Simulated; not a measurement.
## Random zinc-blende (Al, Ga, In)P solid solution (64 atoms): a reference run and its variants

The cell holds 64 atoms: 11 Ga, 32 P, 10 Al and 11 In. Cell: a = 11.188 Å, b = 11.188 Å, c = 11.188 Å, α = 90.0°, β = 90.0°, γ = 90.0°. It derives from AlP and InP and GaP. Zinc-blende lattice (a = 5.594 Å, the mean of the end members), 2 x 2 x 2 cells, metal sites filled at random with 10 Al, 11 Ga, 11 In; not relaxed, displaced by a Gaussian of 0.02 Å.

Geometry: as built.

Reference run: Kohn-Sham DFT, PBE, PAW (set soft_2), plane waves, cutoff 420 eV, Γ point, fixed occupations.

```
r.m.s. force component                           : 0.6514 eV/Å
pressure                                         : 4.036 GPa
gap (highest filled to lowest empty level) : 1.542 eV
SCF cycles                                       : 8
time                                             : 21 s on 4 threads of Arm Neoverse V1, shared host
```

Q: Estimate how much each variant changes the results, and its time and memory.
- functional HSE06
- functional r2SCAN (500 eV)
- functional LDA
- functional HSE06, support functions
- functional PBE0
- functional PBEsol
- functional B3LYP
- hamiltonian.xc = "r2scan", scf.convergence.dr2_threshold = 1e-06, scf.occupations.method = "gaussian" and scf.occupations.width = 0.001

Each row is set against the plane-wave reference (Kohn-Sham DFT, PBE, PAW (set soft_2), plane waves; r.m.s. force component 0.651 eV/Å). Times are for 4 threads of Arm Neoverse V1, shared host. The reference's time includes grids, which some other runs skip.

```tsv
run	Δ force, r.m.s. (meV/Å)	share of r.m.s. force (%)	Δ pressure (GPa)	Δ gap (eV)	cycles	time	host memory (GiB)
reference	-	-	-	-	8	21 s	1.6
functional HSE06	18.0	2.77	-1.72	0.682	22	5.4 min	3.6
functional r2SCAN (500 eV)	27.8	4.27	-1.77	0.283	8	56 s	4.1
functional LDA	72.9	11.2	-4.57	-0.190	9	21 s	1.5
functional HSE06, support functions	17.8	2.74	-1.72	0.682	14	20 min	10
functional PBE0	21.0	3.23	-1.91	1.37	23	5.6 min	3.6
functional PBEsol	49.0	7.53	-2.61	-0.128	8	19 s	1.6
functional B3LYP	43.7	6.70	0.994	1.23	22	4.8 min	3.6
hamiltonian.xc = "r2scan", scf.convergence.dr2_threshold = 1e-06, scf.occupations.method = "gaussian" and scf.occupations.width = 0.001	27.8	4.27	-1.77	0.283	7	52 s	4.0
```

Among the changes of functional, dispersion, potentials or spin set against this reference that can be judged, functional LDA moves the forces most, by 73 meV/Å r.m.s. (11 %). Left aside, for changing more than the model or being in doubt: functional HSE06, support functions (18 meV/Å) and hamiltonian.xc = "r2scan", scf.convergence.dr2_threshold = 1e-06, scf.occupations.method = "gaussian" and scf.occupations.width = 0.001 (28 meV/Å). The gap changes by +0.68 eV with HSE06. 

[Logs are printed without paths, hosts, clocks, repeated set-up lines and the standing remarks that a program may print on its own settings, such as how far it seeks lower states.]

[Hosts, paths, dates, database ids (printed as entryN), source tags and the programs' standing remarks are cut or masked in the printed files.]
